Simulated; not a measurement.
**Stack of TiSi2P4 under Y2CF2 MXene, shifted by two thirds of the diagonal in a perpendicular field**

Aim: how the stack of TiSi2P4 under Y2CF2 MXene, shifted by two thirds of the diagonal screens a field along its normal, and what the field does to its bands. A positive field points along +c.

Program: an electronic-structure code. Level of theory: plane-wave DFT, PBE-D3(BJ), built-in PAW. Results are calculated unless marked as measured.

### 1. Set-up

The cell holds 12 atoms: 4 P, 2 Si, 1 Ti, 2 F, 2 Y and 1 C. Cell: a = 3.479 Å, b = 3.479 Å, c = 63.605 Å, α = 90.0°, β = 90.0°, γ = 120.0°. Regions: layer 1: TiSi2P4, 7 atoms (4 P, 2 Si and 1 Ti); layer 2: Y2CF2 MXene, 5 atoms (2 F, 2 Y and 1 C). Vacuum lies along c.

### 2. Relaxing the slab

The starting cell is a guess, so the in-plane lattice and the atoms are relaxed first, with the slab cut off from its images along the normal.

input.yaml

```yaml
crystal:
  lattice:
    - [3.47888, 0.0, 0.0]
    - [-1.73944, 3.0127984567, 0.0]
    - [0.0, 0.0, 63.6053363889]
  atoms:
    - { symbol: P, position: [0.0, 0.0, 0.3718241478] }
    - { symbol: Si, position: [0.3333333333, 0.6666666667, 0.3819559666] }
    - { symbol: P, position: [0.3333333333, 0.6666666667, 0.4151292838] }
    - { symbol: Ti, position: [0.0, 0.0, 0.4382533829] }
    - { symbol: P, position: [0.3333333333, 0.6666666667, 0.4613774819] }
    - { symbol: Si, position: [0.3333333333, 0.6666666667, 0.4945507991] }
    - { symbol: P, position: [0.0, 0.0, 0.5046826179] }
    - { symbol: F, position: [0.0, 0.0, 0.5510623742] }
    - { symbol: "Y", position: [0.3333333333, 0.6666666667, 0.5680449573] }
    - { symbol: C, position: [0.6666666667, 0.3333333333, 0.5896191132] }
    - { symbol: "Y", position: [0.0, 0.0, 0.611193269] }
    - { symbol: F, position: [0.3333333333, 0.6666666667, 0.6281758522] }
  periodic: [true, true, false]
kpoints:
  mp_grid: { grid: [12, 12, 1] }
hamiltonian:
  xc: pbe
  dispersion: d3bj
scf:
  occupations: { method: fermi_dirac, width: 0.05 }
  convergence: { dr2_threshold: 1.0e-09 }
relax:
  f_tol: 0.004
  max_steps: 90
  cell: {}
output:
  write_potential: true
  write_density: true
  volumetric_format: npy
```

Command:

```
dft run input.yaml --threads 4 --pin off --max-ram 6144MiB --backend cpu --events-out ev --progress --plain --runs-dir out
```

Numbers of over 12 decimals in the logs are rounded to 6 here.

Output:

```text
Warning: relax.cell: scf.convergence.dr2_threshold = 1e-9 eV is looser than the 1.73417741622e-10 eV advised for a relaxation that steers and ends on the stress (1e-10 eV for each atom of the cell: 12, times the square of relax.cell.stress_2d_tol = 0.05 N/m over 26.3 Å (the atoms' height at the walk's start and 5 Å past either face), 1.901e-2 GPa, over a crystal's default 0.05). What an SCF threshold leaves in a stress goes as its square root, and in the free energy as the threshold itself, and one threshold admits the most on a small cell: [figures from the program's tests cut] Set scf.convergence.dr2_threshold to 1.73417741622e-10 eV or tighter. [rest of the remark cut]
Engine: dft, x86_64-unknown-linux-gnu
Pseudopotentials: kind: paw
Pseudopotential: P, paw, valence charge 5, recommended cutoff 420 eV (normal), P.paw
Pseudopotential: Si, paw, valence charge 4, recommended cutoff 420 eV (normal), Si.paw
Pseudopotential: Ti, paw, valence charge 12, recommended cutoff 420 eV (normal), Ti.paw
Pseudopotential: F, paw, valence charge 7, recommended cutoff 420 eV (normal), F.paw
Pseudopotential: Y, paw, valence charge 11, recommended cutoff 420 eV (normal), Y.paw
Pseudopotential: C, paw, valence charge 4, recommended cutoff 420 eV (normal), C.paw
Functional definition: PBE
  parameter kappa = 0.804
  parameter beta = 0.066725
  exchange = pbe_x(kappa = kappa, mu = beta*pi^2/3)
  correlation = pbe_c(beta = beta)
Crystal: 12 atoms, lattice volume = 666.658 Å³
Basis set: ecut = 420 eV, 13023 PW (Γ), exchange–correlation on 48×48×864 points (8 copies of the dense FFT grid, shifted against one another)
Bands: 52, of which v1, the nominal top of the filled ones, is band 40 counted from 1 (39 counted from 0)
Symmetry: 6 space group operations
Space group: P3m1 (ITA 156), of the structure as read, at distance tolerance 8.7e-5 Å
k-points: 19 of 144 (time reversal used)
Non-local potential: P, projectors of the file, l = 0: 2, l = 1: 2, l = 2: 2
Non-local potential: Si, projectors of the file, l = 0: 2, l = 1: 2, l = 2: 2
Non-local potential: Ti, projectors of the file, l = 0: 3, l = 1: 2, l = 2: 3, l = 3: 1
Non-local potential: F, projectors of the file, l = 0: 2, l = 1: 2, l = 2: 1
Non-local potential: Y, projectors of the file, l = 0: 3, l = 1: 2, l = 2: 2, l = 3: 1
Non-local potential: C, projectors of the file, l = 0: 2, l = 1: 2, l = 2: 1
PAW form: soft (Blöchl's): semilocal exchange-correlation on the pseudo side does not see the compensation charge
PAW one-centre angular grid: P, 110 points (default); XC on 64 Gauss nodes
PAW one-centre angular grid: Si, 110 points (default); XC on 64 Gauss nodes
PAW one-centre angular grid: Ti, 590 points (default); XC on 64 Gauss nodes
PAW one-centre angular grid: F, 110 points (default); XC on 64 Gauss nodes
PAW one-centre angular grid: Y, 590 points (default); XC on 64 Gauss nodes
PAW one-centre angular grid: C, 110 points (default); XC on 64 Gauss nodes
Initial density: superposition of atomic densities (neutral atoms: chi_scale 0, normalization atom), corrected by the library's trained network
Initial wavefunctions: pseudopotential atomic-orbital guess
Functional: x = pbe(κ = 0.804, μ = 0.219515), c = pbe(β = 0.066725)
SCF iter   1: F=—  HF=-16369.306127 eV  |F-HF|=—  |Δ(HF+E_count)|=         —  Δρ=4.68e-3  dr2=2.09e0  ethr=1.77e-3  ⟨swp⟩=14.2  Hψ=7212  notcnv=0  defer=29
preconditioner: auto → LDOS  [metal: Δε(μ)=0.041 eV  Ē_g=8.079 eV  σ=0.050 eV  W_gap=0.20  n_scr=38 (ndim 8)  ℏωp=10.4 eV  f_vac=0.691  D(μ)=2.83/eV (n_scr^D=16)  β→1.0]
SCF iter   2: F=—  HF=-16369.335171 eV  |F-HF|=—  |Δ(HF+E_count)|=   2.90e-2  Δρ=3.13e-3  dr2=7.77e-1  ethr=1.77e-3  ⟨swp⟩=4.0  Hψ=1669  notcnv=0  defer=75
SCF iter   3: F=—  HF=-16369.260311 eV  |F-HF|=—  |Δ(HF+E_count)|=   7.49e-2  Δρ=7.16e-4  dr2=5.52e-2  ethr=9.71e-4  ⟨swp⟩=3.6  Hψ=1538  notcnv=0  defer=81
SCF iter   4: F=—  HF=-16369.261289 eV  |F-HF|=—  |Δ(HF+E_count)|=   9.78e-4  Δρ=4.05e-4  dr2=1.00e-2  ethr=6.90e-5  ⟨swp⟩=2.8  Hψ=1696  notcnv=0  defer=72
SCF iter   5: F=—  HF=-16369.260666 eV  |F-HF|=—  |Δ(HF+E_count)|=   6.22e-4  Δρ=1.52e-4  dr2=1.26e-3  ethr=1.25e-5  ⟨swp⟩=2.1  Hψ=1262  notcnv=0  defer=72
SCF iter   6: F=—  HF=-16369.260769 eV  |F-HF|=—  |Δ(HF+E_count)|=   1.03e-4  Δρ=7.74e-5  dr2=5.72e-5  ethr=1.58e-6  ⟨swp⟩=2.5  Hψ=1557  notcnv=0  defer=72
SCF iter   7: F=—  HF=-16369.260843 eV  |F-HF|=—  |Δ(HF+E_count)|=   7.38e-5  Δρ=4.02e-5  dr2=1.19e-5  ethr=7.15e-8  ⟨swp⟩=3.1  Hψ=1923  notcnv=0  defer=72
SCF iter   8: F=—  HF=-16369.260847 eV  |F-HF|=—  |Δ(HF+E_count)|=   3.77e-6  Δρ=9.39e-6  dr2=1.16e-6  ethr=1.48e-8  ⟨swp⟩=2.7  Hψ=1784  notcnv=0  defer=72
SCF iter   9: F=—  HF=-16369.261120 eV  |F-HF|=—  |Δ(HF+E_count)|=   2.74e-4  Δρ=3.15e-6  dr2=1.67e-7  ethr=1.46e-9  ⟨swp⟩=3.1  Hψ=1782  notcnv=0  defer=72
SCF iter  10: F=—  HF=-16369.261120 eV  |F-HF|=—  |Δ(HF+E_count)|=   7.37e-8  Δρ=1.38e-6  dr2=1.25e-8  ethr=2.09e-10  ⟨swp⟩=2.8  Hψ=1682  notcnv=0  defer=72
SCF iter  11: F=—  HF=-16369.261120 eV  |F-HF|=—  |Δ(HF+E_count)|=   5.16e-8  Δρ=4.72e-7  dr2=1.02e-9  ethr=1.56e-11  ⟨swp⟩=3.3  Hψ=1982  notcnv=0  defer=72
SCF iter  12: F=-16369.261120 eV  HF=-16369.261120 eV  |F-HF|=2.80e-9  |Δ(HF+E_count)|=   1.93e-8  Δρ=1.66e-7  dr2=3.89e-10  ethr=1.25e-12  ⟨swp⟩=11.8  Hψ=7611  notcnv=0
SCF 1 converged in 12 iterations: F = -16369.261120 eV  dr2 = 3.89e-10
  greatest PAW one-centre occupation: 0.999 electrons in one spin orbital (limit 2), on the Ti atom at site 3 (counted from 0), in its partial waves of l = 0
relax step   1: F+E_penalty+E_count = -16369.26112025 eV  Δ(F+E_penalty+E_count) = +0.000e0 eV  max|allowed force component| = 3.560e0 eV/Å  Δτ_max = 0.0000 Å  P = +20.779 N/m  Ω = 666.658 Å³  fix = [c, alpha, beta]  reactions: c +0.000 N/m  (12 SCF iters, accepted)
Crystal: 12 atoms, lattice volume = 679.058 Å³
Basis set: ecut = 420 eV, 13155 PW (Γ), exchange–correlation on 48×48×864 points (8 copies of the dense FFT grid, shifted against one another)
Initial density: handed on by an earlier stage of this run
Initial wavefunctions: those handed on with the density
iter 1 solved again at ethr=8.87e-4 eV; its pass at ethr=3.10e-3 eV (dr2=7.10e-1 eV) is discarded
SCF iter   1: F=—  HF=-16370.792255 eV  |F-HF|=—  |Δ(HF+E_count)|=         —  Δρ=5.43e-3  dr2=6.84e-1  ethr=8.87e-4  ⟨swp⟩=4.5  Hψ=6109  notcnv=0  defer=4
preconditioner: auto → LDOS  [metal: Δε(μ)=0.031 eV  Ē_g=7.950 eV  σ=0.050 eV  W_gap=0.15  n_scr=38 (ndim 8)  ℏωp=10.3 eV  f_vac=0.688  D(μ)=2.28/eV (n_scr^D=14)  β→1.0]
[...]
relax step   9: F+E_penalty+E_count = -16371.19399238 eV  Δ(F+E_penalty+E_count) = -1.536e-5 eV  max|allowed force component| = 1.182e-3 eV/Å  Δτ_max = 0.0023 Å  P = +0.001 N/m  Ω = 685.233 Å³  energy of the carried Pulay correction = -5.175e-3 eV  fix = [c, alpha, beta]  reactions: c +0.000 N/m  (9 SCF iters, accepted)
relax step  10: F+E_penalty+E_count = -16371.20045226 eV  Δ(F+E_penalty+E_count) = -6.460e-3 eV  max|allowed force component| = 9.343e-4 eV/Å  Δτ_max = 0.0000 Å  P = +0.144 N/m  Ω = 685.233 Å³  fix = [c, alpha, beta]  reactions: c +0.000 N/m  stress off target by 1.44e-1 N/m on what of the cell is left free  SCF on the basis re-selected at this cell (its energy is not comparable with the rows above)  (6 SCF iters)
relax step  11: F+E_penalty+E_count = -16371.20035328 eV  Δ(F+E_penalty+E_count) = +9.898e-5 eV  max|allowed force component| = 2.503e-3 eV/Å  Δτ_max = 0.0018 Å  P = +0.006 N/m  Ω = 685.711 Å³  energy of the carried Pulay correction = -1.319e-4 eV  fix = [c, alpha, beta]  reactions: c +0.000 N/m  (8 SCF iters, accepted)
iter 1 solved again at ethr=4.37e-7 eV; its pass at ethr=3.10e-3 eV (dr2=3.49e-4 eV) is discarded
SCF iter   1: F=—  HF=-16371.200059 eV  |F-HF|=—  |Δ(HF+E_count)|=         —  Δρ=7.15e-6  dr2=4.17e-8  ethr=4.37e-7  ⟨swp⟩=5.9  Hψ=11156  notcnv=0  defer=1
eigensolver tolerance schedule: the retry pair's looser diagonalisation over-reported the residual by 8375.77 of it (diagonalisation noise at an unbounded share of the residual, at the tolerance the schedule requests for it); recorded, not acted on — ethr = c·dr2/N_el stays at c = 1.0e-1
preconditioner: auto → LDOS  [metal: Δε(μ)=0.075 eV  Ē_g=7.778 eV  σ=0.050 eV  W_gap=0.35  n_scr=38 (ndim 8)  ℏωp=10.2 eV  f_vac=0.672  D(μ)=1.43/eV (n_scr^D=12)  β→1.0]
SCF iter   2: F=—  HF=-16371.200485 eV  |F-HF|=—  |Δ(HF+E_count)|=   4.26e-4  Δρ=4.06e-6  dr2=1.79e-7  ethr=5.21e-11  ⟨swp⟩=6.5  Hψ=4268  notcnv=0
SCF iter   3: F=—  HF=-16371.200485 eV  |F-HF|=—  |Δ(HF+E_count)|=   1.68e-8  Δρ=1.24e-6  dr2=2.61e-8  ethr=5.21e-11  ⟨swp⟩=2.8  Hψ=1708  notcnv=0
SCF iter   4: F=—  HF=-16371.200481 eV  |F-HF|=—  |Δ(HF+E_count)|=   4.51e-6  Δρ=9.34e-7  dr2=8.60e-9  ethr=3.26e-11  ⟨swp⟩=3.2  Hψ=1569  notcnv=0
SCF iter   5: F=—  HF=-16371.200484 eV  |F-HF|=—  |Δ(HF+E_count)|=   3.37e-6  Δρ=4.95e-7  dr2=2.63e-9  ethr=1.08e-11  ⟨swp⟩=2.7  Hψ=1440  notcnv=0
SCF iter   6: F=-16371.200485 eV  HF=-16371.200485 eV  |F-HF|=1.59e-7  |Δ(HF+E_count)|=   9.84e-7  Δρ=1.28e-7  dr2=5.17e-10  ethr=1.25e-12  ⟨swp⟩=17.2  Hψ=8900  notcnv=0
SCF 12 converged in 6 iterations: F = -16371.200485 eV  dr2 = 5.17e-10
relax step  12: F+E_penalty+E_count = -16371.20048511 eV  Δ(F+E_penalty+E_count) = -1.318e-4 eV  max|allowed force component| = 2.507e-3 eV/Å  Δτ_max = 0.0000 Å  P = +0.008 N/m  Ω = 685.711 Å³  fix = [c, alpha, beta]  reactions: c +0.000 N/m  stress off target by 7.64e-3 N/m on what of the cell is left free  SCF on the basis re-selected at this cell (its energy is not comparable with the rows above)  (6 SCF iters)
basis re-selected at this cell: Δ(F+E_penalty+E_count) = -1.318e-4 eV, ΔP = +0.001 N/m vs the last step (what re-selecting the basis moved, of the pressure what is left beyond the Pulay correction that the steps carried, after the strain that the cell walked since its last selection, with what the two solves' SCF thresholds leave and, on support functions, any second-order correction that the steps lacked; it is no m [...]
WARN: The output density's exchange-correlation potential varies sharply where the density is thin. Do not read a vacuum level from v_tot or v_xc, or from such a field of the output density. On a cell that repeats whose density bears no net charge and no dipole along the vacuum's axis use v_es (v_loc + v_h of the components); under efield.dipole_correction with no amplitude use v_es + v_field, which holds any externa [...]
SCF converged after 6 iterations
Free energy (F): -16371.200485 eV
Harris-Foulkes:  -16371.200485 eV  (|F-HF|=1.59e-7)
Internal energy: -16371.187735 eV  (E = F + TS)
E sigma→0 (E₀):  -16371.194110 eV
Entropy (-TS):   -0.012750 eV (-1.062 meV/atom)
Fermi energy:    -4.896136 eV
--- Per-component energies (eV) ---
  E_band       = -1479.096434
  E_kinetic    = 1753.552602
  E_local      = -500635.990782  (includes V_loc(G=0)·N_el)
  E_nonlocal   = 467.237634
  E_hartree    = 249256.920726
  E_xc         = -1013.648230
  E_vxc        = -1127.868797  (∫ρ·V_xc dr)
  E_paw        = -10500.660331  (= ΣΔE_a)
  E_vpaw       = -449.865589  (= ΣTr[D̂ρ^β])
  E_aug_tail   = 0.004287  (compensation charges beyond the density's cutoff)
  E_ewald      = 244304.702369
  E_disp       = -3.306010  (pairwise vdW)
  E_smearing   = -0.012750  (= −TS)
  E_closure    = 0.000000  (closes the sum)
  Σ components = -16371.200485   (vs F -16371.200485, Δ=0.00e0)
--- Forces (eV/Å), atoms counted from 1 ---
  atom   1  P      0.00000000     0.00000000    -0.00041514
  atom   2  Si     0.00000000    -0.00000000    -0.00164310
  atom   3  P     -0.00000000     0.00000000     0.00068041
  atom   4  Ti    -0.00000000     0.00000000    -0.00053798
  atom   5  P      0.00000000     0.00000000     0.00071791
  atom   6  Si     0.00000000    -0.00000000    -0.00007413
  atom   7  P     -0.00000000     0.00000000     0.00147460
  atom   8  F      0.00000000    -0.00000000    -0.00250610
  atom   9  Y      0.00000000    -0.00000000     0.00086474
  atom  10  C      0.00000000     0.00000000     0.00045073
  atom  11  Y      0.00000000     0.00000000     0.00149802
  atom  12  F     -0.00000000     0.00000000    -0.00050461
  max |Σ_I F_I| component: 5.34e-6 eV/Å
--- 2D stress c σ (N/m, compression-positive) ---
        0.007642       0.000000      -0.000000
        0.000000       0.007642       0.000000
       -0.000000       0.000000       0.000000
  P = ½ c Tr σ = 0.0076 N/m
--- Band table (eV; the first three rows and the last of 19) ---
  k-point 0: bands = [... 36 lower, -4.9624, -4.9624, -4.9341, -4.9341, -4.1212, -2.2215, -2.2215, -2.0514, ... 8 higher]
  k-point 1: bands = [... 36 lower, -5.1564, -5.1033, -5.0719, -4.9635, -4.0971, -2.4183, -2.2484, -2.0656, ... 8 higher]
  k-point 2: bands = [... 36 lower, -5.6234, -5.4997, -5.3397, -5.0276, -4.2094, -2.7366, -2.6085, -2.5441, ... 8 higher]
  k-point 18: bands = [... 36 lower, -6.2539, -6.2140, -5.6412, -5.5376, -3.8976, -3.1788, -2.9404, -2.8425, ... 8 higher]
  the weakly bound empty levels are not read free of the cell's end (no_gap_told)
--- Relaxed structure (10 steps of the walk, 10 accepted, 2 SCFs on fresh bases) ---
  F+E_penalty+E_count = -16371.20048511 eV   max|allowed force component| = 2.507e-3 eV/Å   (the final SCF, on the basis selected at the relaxed cell)
  cell:  # Å, volume = 685.7107 Å³
    - [3.528242, 0, 0]
    - [-1.764121, 3.055547, 0]
    - [0, 0, 63.6053363889]
  atoms:
    - { symbol: P, position: [-1.1432705209274865e-16, 8.105718875457638e-18, 0.359338] }
    - { symbol: Si, position: [0.333333, 0.666667, 0.375074] }
    - { symbol: P, position: [0.333333, 0.666667, 0.410246] }
    - { symbol: Ti, position: [-9.624816914505532e-17, 1.327111400337001e-17, 0.432378] }
    - { symbol: P, position: [0.333333, 0.666667, 0.454589] }
    - { symbol: Si, position: [0.333333, 0.666667, 0.489641] }
    - { symbol: P, position: [-7.81282832141339e-17, 1.8448224269347565e-17, 0.505434] }
    - { symbol: F, position: [-6.094837658500766e-17, 2.3356769020526537e-17, 0.558096] }
    - { symbol: Y, position: [0.333333, 0.666667, 0.575903] }
    - { symbol: C, position: [0.666667, 0.333333, 0.597787] }
    - { symbol: Y, position: [-5.784720435044355e-17, 2.424281823040198e-17, 0.619361] }
    - { symbol: F, position: [0.333333, 0.666667, 0.638022] }
```

Elapsed: 2.7 min, on 4 threads of AMD EPYC 9R14 (Zen 4), shared host; peak memory 1.5 GiB.

This run has no spin polarisation, although Ti can carry a moment.

Step by step:

```
step  energy less that of the first step (eV)  largest force component (eV/Å)  volume (Å³)
   1                                   0.0000                          3.5604       666.66
   2                                  -1.4455                          1.5414       679.06
   3                                  -1.7339                          0.4530       685.16
   4                                  -1.8647                          0.1856       698.47
   5                                  -1.9161                          0.3579       685.01
   6                                  -1.9311                          0.1061       684.78
   7                                  -1.9328                          0.0123       685.22
   8                                  -1.9329                          0.0069       685.26
   9                                  -1.9329                          0.0012       685.23
 10*                                  -1.9393                          0.0009       685.23
  11                                  -1.9392                          0.0025       685.71
 12*                                  -1.9394                          0.0025       685.71
```

Relaxation steps marked * repeat the geometry before them on a plane-wave basis chosen anew for their cell, so energy and pressure can jump there.

Forces are held to the 6 operations that the run works with; a distortion that breaks them can't arise in this run.

```
cell as run  before  after  change
      a (Å)   3.479  3.528  +1.4 %
      b (Å)   3.479  3.528  +1.4 %
```

The atoms that moved most (Å, along periodic axes as changes of fractional coordinates times the final cell, across vacuum about the mean position):

```
atom     dx     dy      dz  length
  P1  0.000  0.000  -0.794   0.794
 F12  0.000  0.000   0.626   0.626
 Y11  0.000  0.000   0.520   0.520
 C10  0.000  0.000   0.520   0.520
  Y9  0.000  0.000   0.500   0.500
  F8  0.000  0.000   0.447   0.447
 Si2  0.000  0.000  -0.438   0.438
  P5  0.000  0.000  -0.432   0.432
```

This step gave:

```
energy at zero smearing : -16371.1941 eV
```

The lattice constant a goes from 3.479 to 3.528 Å.

(Part 1 of 4 ends here.)

[Logs are printed without paths, hosts, clocks, repeated set-up lines and the standing remarks that a program may print on its own settings, such as how far it seeks lower states.]

[Hosts, paths, dates, database ids (printed as entryN), source tags and the programs' standing remarks are cut or masked in the printed files.]

[Maps of the electrostatic potential energy from the program leave out the sawtooth potential of an applied field or a dipole correction, so their vacuum need not be flat; planar profiles and work functions include it.]
